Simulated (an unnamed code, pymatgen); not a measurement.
**Diffraction from ScSI with the Sc site 2 moved along a free direction**

Space group P4/nmm (no. 129, origin choice 1), a = 4.8304 Å, c = 6.8358 Å.

```csv
site,atom,x,y,z
2a,I,0,0,0
2c,Sc,0,1/2,0.3258
2b,S,1/2,1/2,1/2
```

A made-up structure: cell and coordinates come from a PBE relaxation of a made-up starting structure.

The pattern is calculated, not measured: kinematic powder X-ray diffraction, neutral independent atoms without anomalous dispersion, Lorentz-polarisation factor of an unpolarised beam without monochromator (pymatgen; isotropic B of 0.49 Å² (I), 0.59 Å² (Sc) and 0.66 Å² (S)).

Radiation: Cu Kα (mean) X-rays, λ = 1.54184 Å; lines of intensity 0.1 or more. Sites are counted in the order of the table. The series: the Sc site 2 moved along a free direction, symmetry kept. The site goes to (0.0000, 0.5000, 0.3187); (0.0000, 0.5000, 0.2976) at the smallest and largest shift.

The cell is held, so positions stay and only intensities move (strongest line of each pattern = 100).

```
2θ (°)  hkl  shift (Å) = 0  0.0482  0.1929
 12.95  001           45.6    46.7    50.8
 22.54  101           19.0    19.2    19.6
 26.07  002           34.9    32.1    26.0
 26.09  110           51.0    49.4    45.4
 29.23  111           73.1    68.5    56.8
 32.08  102            6.1     5.1     2.6
 37.22  112          100.0   100.0   100.0
 37.23  200           60.6    58.6    54.0
 39.55  003           11.7    11.1     9.0
 39.58  201           13.2    13.4    14.2
 43.94  103           <0.1     0.2     1.2
 43.96  211            5.4     5.5     5.6
 46.01  202           27.3    25.2    20.5
 48.00  113            3.7     3.8     4.5
 49.94  212            3.0     2.5     1.3
 53.63  004            4.9     5.3     6.4
 53.67  220           19.1    18.5    17.0
 55.44  203           16.4    15.6    12.8
 55.46  221            5.0     5.1     5.3
 57.18  104            1.2     1.3     1.1
 58.91  213           <0.1     0.2     0.9
 58.93  301            1.0     1.0     1.0
 60.59  114           18.8    16.7    11.6
 60.61  222           11.4    10.5     8.6
 60.62  310            8.6     8.3     7.6
 62.28  311           15.7    14.8    12.4
 63.91  302            0.6     0.5     0.3
 67.09  204            9.6    10.2    12.3
 67.12  312           30.4    30.3    30.2
 68.65  005            0.5     0.4     0.3
 68.68  223            8.1     7.7     6.3
```

Among lines that reach an intensity of 2 and stay in both lists, at shift (Å) = 0.1929 004 rises most in proportion (4.9 to 6.4) and 102 falls most (6.1 to 2.6). Each list is scaled to its own strongest line, so a change of that line moves all others; ratios of lines are what counts.

**Question.** A further sample has I(004) = 5.62 and I(102) = 4.20. What is shift (Å)?

The ratio I(004)/I(102) runs 0.811 at 0, 1.029 at 0.0482, 2.473 at 0.1929. The sample's 1.338 interpolates to 0.092 on a logarithmic scale of the ratio; the value used was 0.0964.

Measured cost of this study's runs, whether or not they are used above (ScSI), all on 4 threads of AMD EPYC 9B45 (Zen 5), shared host:

| program | run | level | atoms | k-mesh | cutoff | runs | wall time |
| --- | --- | --- | --- | --- | --- | --- | --- |
| pymatgen | X-ray powder pattern | – | – | – | – | 4 | 0.74 to 0.78 s each |
| unnamed code | cell relaxation | PBE | 6 | 6×6×4 | 420 eV | 1 | 6.2 s |

[Logs are printed without paths, hosts, clocks, repeated set-up lines and the standing remarks that a program may print on its own settings, such as how far it seeks lower states.]

[A formula made up here can match a known compound.]
